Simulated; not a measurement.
**O on Ag(110), shortbridge start, 2x2 cell: work function, bands and core levels**

Aim: how the adsorbate changes the work function, the valence spectrum and the core levels in O on Ag(110), shortbridge start, 2x2 cell. Spin–orbit coupling is left out of the bands throughout.

Calculated with an electronic-structure code; DFT, PBE, plane-wave PAW, scalar-relativistic; PAW set soft_1.

Most raw output is cut from this account.

### Step 1. The structure

The cell holds 5 atoms: 5 Ag. Cell: a = 4.150 Å, b = 2.934 Å, c = 20.869 Å, α = 90.0°, β = 90.0°, γ = 90.0°. It derives from Ag. Vacuum lies along c.

Coordinates:

```cif
data_structure
_symmetry_space_group_name_H-M 'P 1'
_symmetry_Int_Tables_number 1
_cell_length_a 4.1500
_cell_length_b 2.9345
_cell_length_c 20.8690
_cell_angle_alpha 90.000
_cell_angle_beta 90.000
_cell_angle_gamma 90.000
_cell_volume 254.15
loop_
_atom_site_label
_atom_site_type_symbol
_atom_site_fract_x
_atom_site_fract_y
_atom_site_fract_z
_atom_site_occupancy
Ag1 Ag 0.00000 0.00000 0.64062 1
Ag2 Ag 0.50000 0.50000 0.57031 1
Ag3 Ag 0.00000 0.00000 0.50000 1
Ag4 Ag 0.50000 0.50000 0.42969 1
Ag5 Ag 0.00000 0.00000 0.35938 1
```

### Step 2. The clean face

The clean face is the reference for what the added atoms change.

Contents of input.yaml:

```yaml
crystal:
  lattice:
    - [4.15, 0.0, 0.0]
    - [0.0, 2.9344931419, 0.0]
    - [0.0, 0.0, 20.8689862838]
  atoms:
    - { symbol: Ag, position: [0.0, 0.0, 0.64061503] }
    - { symbol: Ag, position: [0.5, 0.5, 0.570307515] }
    - { symbol: Ag, position: [0.0, 0.0, 0.5] }
    - { symbol: Ag, position: [0.5, 0.5, 0.429692485] }
    - { symbol: Ag, position: [0.0, 0.0, 0.35938497] }
kpoints:
  mp_grid: { grid: [10, 14, 1] }
scf:
  occupations: { method: fermi_dirac, width: 0.05 }
  n_extra_bands: 12
hamiltonian:
  xc: pbe
  pseudopotentials: { kind: paw, paw: { folder: soft_1 } }
output:
  forces: true
  write_potential: true
  volumetric_format: []
  dos:
    projected: true
    de: 0.05
    e_range: [-30, 12]
    method: { smearing: { sigma: 0.1, scheme: gaussian } }
efield:
  axis: 3
  dipole_correction: true
relax:
  f_tol: 0.03
  max_steps: 50
  constraints: [{ sites: [2, 3, 4] }]
```

Command:

```bash
> dft run input.yaml --threads 8 --pin off --max-ram 40960MiB --backend cuda --events-out ev --progress --plain --runs-dir out
```

The job ended after 3.6 s (1 × NVIDIA GB200 with 8 threads of Arm Neoverse V2, shared host; peak memory 1.4 GiB; 5.4 s of CPU time).

The steps of the relaxation:

```tsv
step	energy less that of the first step (eV)	largest force component (eV/Å)
1	0.0000	0.2656
2	-0.0163	0.0166
3	-0.0163	0.0165
```

The run keeps the 4 symmetry operations that it works with, so distortions that break them were not tested.

The atoms that moved most (Å):

```tsv
atom	dx	dy	dz	length
Ag1	0.000	0.000	-0.080	0.080
Ag2	0.000	0.000	0.046	0.046
```

Numbers from this step:

```yaml
free_energy: -37951.7205 eV
energy_at_zero_smearing: -37951.7130 eV
smearing_term_ts: 0.01508 eV
fermi_energy: 2.984 eV
symmetry_operations: 4
zero_of_energy: Fermi level
share_of_occupied_states_in_no_projected_shell: 0.0089 of the occupied states in the window
dos_at_the_fermi_level: 1.906 states/eV/cell
work_function_upper_face: 4.225 eV
work_function_lower_face: 4.204 eV
```

This run's widths, added to any smearing of the DOS itself: Gaussian 0.35 eV, Lorentzian 0.2 eV plus 0.08 an eV of depth. Intensity against binding energy, zero at the Fermi level; values in % of the maximum within 13 eV:

```tsv
binding energy (eV)	21.2 eV	100 eV	150 eV	1486.7 eV	9251.7 eV
-1.0	1.08	1.14	1.14	1.11	1.40
-0.5	1.42	1.54	1.55	1.48	2.20
0.0	2.53	3.44	3.50	2.97	8.21
0.5	3.71	5.19	5.29	4.43	12.9
1.0	4.88	6.28	6.36	5.55	13.4
1.5	7.03	8.26	8.34	7.62	14.5
2.0	11.4	12.2	12.3	11.8	16.5
2.5	31.3	32.0	32.0	31.5	35.2
3.0	87.8	88.1	88.0	87.7	88.5
3.5	98.9	98.9	98.9	98.9	99.0
4.0	94.6	94.7	94.7	94.6	95.5
4.5	88.2	88.4	88.5	88.2	90.1
5.0	71.2	71.8	72.0	71.4	75.1
5.5	52.3	53.1	53.4	52.7	59.1
6.0	24.3	25.2	25.3	24.7	30.2
6.5	9.37	9.98	10.0	9.65	13.2
7.0	4.92	5.21	5.24	5.06	6.75
7.5	3.12	3.24	3.25	3.17	3.86
8.0	2.19	2.25	2.26	2.22	2.58
8.5	1.64	1.67	1.68	1.65	1.88
```

From the Fermi level. The planar mean, electrostatic potential by z:

```tsv
z (Å)	planar mean, electrostatic potential (eV)
0	4.21
1	4.20
2	4.20
3	4.20
4	4.20
5	4.16
6	3.64
7	-2.97
8	-5.01
9	-5.01
10	-5.21
11	-4.82
12	-5.21
13	-5.52
14	-0.897
15	3.90
16	4.20
17	4.22
18	4.22
19	4.22
20	4.22
```

The spectra weight each projected shell by its atomic cross section (Dirac–Hartree–Slater) and angular factor, for unpolarised light with the analyser at 60° from the beam. Broadening, on top of any smearing of the DOS itself: a Gaussian of 0.35 eV and a Lorentzian of 0.2 eV plus 0.08 times the binding energy (full widths), Fermi edge at 77 K. Each atom is damped by exp[−depth/(λ cos θ)], θ = 0° from the normal, λ from the universal curve. Curves are cut 10 eV under the photon energy, above any shell that the free atom's threshold puts out of reach, or at the lower edge of the window: 8.6 eV at 21.2 eV, 8.6 eV at 100 eV, 8.6 eV at 150 eV, 8.6 eV at 1486.7 eV and 8.6 eV at 9251.7 eV. Dipole terms alone, which is rough above 3 keV; no background, satellites or final-state effects.

How the area divides among the shells (%):

```tsv
shell	21.2 eV	100 eV	150 eV	1486.7 eV	9251.7 eV
Ag 5s	0.1	2.7	2.9	1.4	14.6
Ag 4d	99.9	97.3	97.1	98.6	85.2
```

At the Fermi level the DOS is 1.91 states/eV a cell.

### Step 3. Relaxation

System of this step: Ag20O3. The cell holds 23 atoms: 3 O and 20 Ag. Cell: a = 8.300 Å, b = 5.869 Å, c = 22.319 Å, α = 90.0°, β = 90.0°, γ = 90.0°. It derives from Ag. How the cell was made: adsorbate; added: O; site: shortbridge; coverage 0.75 monolayer; cell: 2x2; on one face. Regions: ad, 3 atoms (3 O); L1, 4 atoms (4 Ag); L2, 4 atoms (4 Ag); L3, 4 atoms (4 Ag); rest, 8 atoms (8 Ag). Vacuum lies along c.

The cut or typed positions aren't at rest, and spectra shift with geometry, so the relaxation comes first. 12 atoms are held to stand for the bulk. A dipole correction cancels the field between unlike faces.

Contents of input.yaml:

```yaml
crystal:
  lattice:
    - [8.3, 0.0, 0.0]
    - [0.0, 5.8689862838, 0.0]
    - [0.0, 0.0, 22.3189862838]
  atoms:
    - { symbol: O, position: [0.0003466, 0.25, 0.663963233] }
    - { symbol: O, position: [0.501355382, 0.75, 0.663963233] }
    - { symbol: O, position: [0.002019398, 0.75, 0.663963233] }
    - { symbol: Ag, position: [0.0, 0.0, 0.598996124] }
    - { symbol: Ag, position: [0.5, 0.0, 0.598996124] }
    - { symbol: Ag, position: [0.0, 0.5, 0.598996124] }
    - { symbol: Ag, position: [0.5, 0.5, 0.598996124] }
    - { symbol: Ag, position: [0.25, 0.25, 0.533256285] }
    - { symbol: Ag, position: [0.75, 0.25, 0.533256285] }
    - { symbol: Ag, position: [0.25, 0.75, 0.533256285] }
    - { symbol: Ag, position: [0.75, 0.75, 0.533256285] }
    - { symbol: Ag, position: [0.0, 0.0, 0.467516446] }
    - { symbol: Ag, position: [0.5, 0.0, 0.467516446] }
    - { symbol: Ag, position: [0.0, 0.5, 0.467516446] }
    - { symbol: Ag, position: [0.5, 0.5, 0.467516446] }
    - { symbol: Ag, position: [0.25, 0.25, 0.401776607] }
    - { symbol: Ag, position: [0.75, 0.25, 0.401776607] }
    - { symbol: Ag, position: [0.25, 0.75, 0.401776607] }
    - { symbol: Ag, position: [0.75, 0.75, 0.401776607] }
    - { symbol: Ag, position: [0.0, 0.0, 0.336036767] }
    - { symbol: Ag, position: [0.5, 0.0, 0.336036767] }
    - { symbol: Ag, position: [0.0, 0.5, 0.336036767] }
    - { symbol: Ag, position: [0.5, 0.5, 0.336036767] }
kpoints:
  mp_grid: { grid: [4, 6, 1] }
scf:
  occupations: { method: fermi_dirac, width: 0.05 }
  n_extra_bands: 17
hamiltonian:
  xc: pbe
  pseudopotentials: { kind: paw, paw: { folder: soft_1 } }
output:
  forces: true
  write_potential: true
  volumetric_format: []
efield:
  axis: 3
  dipole_correction: true
relax:
  f_tol: 0.03
  max_steps: 45
  constraints: [{ sites: [11, 12, 13, 14, 15, 16, 17, 18, 19, 20, 21, 22] }]
```

The job ended after 44 s (1 × NVIDIA GB200 with 8 threads; peak memory 1.8 GiB; 2.5 min of CPU time).

Step by step (22 of 38):

```tsv
step	energy less that of the first step (eV)	largest force component (eV/Å)
1	0.0000	1.2740
3	-0.2960	0.1453
5	-0.3239	0.3758
6	-0.3932	0.3762
8	-0.6567	0.4978
10	-0.9488	0.2626
12	-1.1951	0.5137
13	-1.3502	0.6414
15	-1.5904	0.2769
17	-1.8042	0.3831
19	-2.0068	0.3437
20	-2.2099	0.6260
22	-2.3288	1.0787
24	-2.4785	0.0580
26	-2.4931	0.0985
27	-2.5228	0.1775
29	-2.6342	0.3375
31	-2.7874	0.3767
33	-2.8934	0.2274
34	-2.9057	0.0942
36	-2.9070	0.0612
38	-2.9075	0.0038
```

Relaxation step 22 was tried and not accepted.

The run keeps the 2 symmetry operations that it works with, so distortions that break them were not tested.

The atoms that moved most (Å):

```tsv
atom	dx	dy	dz	length
O3	0.151	0.000	-2.643	2.648
O2	1.631	0.000	-0.477	1.700
Ag4	-0.988	0.011	0.690	1.205
Ag6	-0.988	-0.011	0.690	1.205
O1	0.453	0.000	-0.998	1.096
Ag8	-0.048	0.000	0.352	0.355
Ag10	0.235	0.000	0.085	0.250
Ag5	0.140	0.055	0.047	0.158
```

Numbers from this step:

```yaml
free_energy: -153502.8235 eV
energy_at_zero_smearing: -153502.7928 eV
smearing_term_ts: 0.06149 eV
fermi_energy: 2.372 eV
symmetry_operations: 2
work_function_upper_face: 5.110 eV
work_function_lower_face: 4.196 eV
```

The relaxation ends 126 meV an atom lower, with a largest force component of 0.0038 eV/Å on the free atoms. Between step 2 and this run (23 atoms) the value for the work function, upper face moves from 4.22 eV to 5.11 eV (+21 %).

(Part 1 of 3 ends here.)

[Logs are printed without paths, hosts, clocks, repeated set-up lines and the standing remarks that a program may print on its own settings, such as how far it seeks lower states.]

[Hosts, paths, dates, database ids (printed as entryN), source tags and the programs' standing remarks are cut or masked in the printed files.]

[Maps of the electrostatic potential energy from the program leave out the sawtooth potential of an applied field or a dipole correction, so their vacuum need not be flat; work functions include it.]
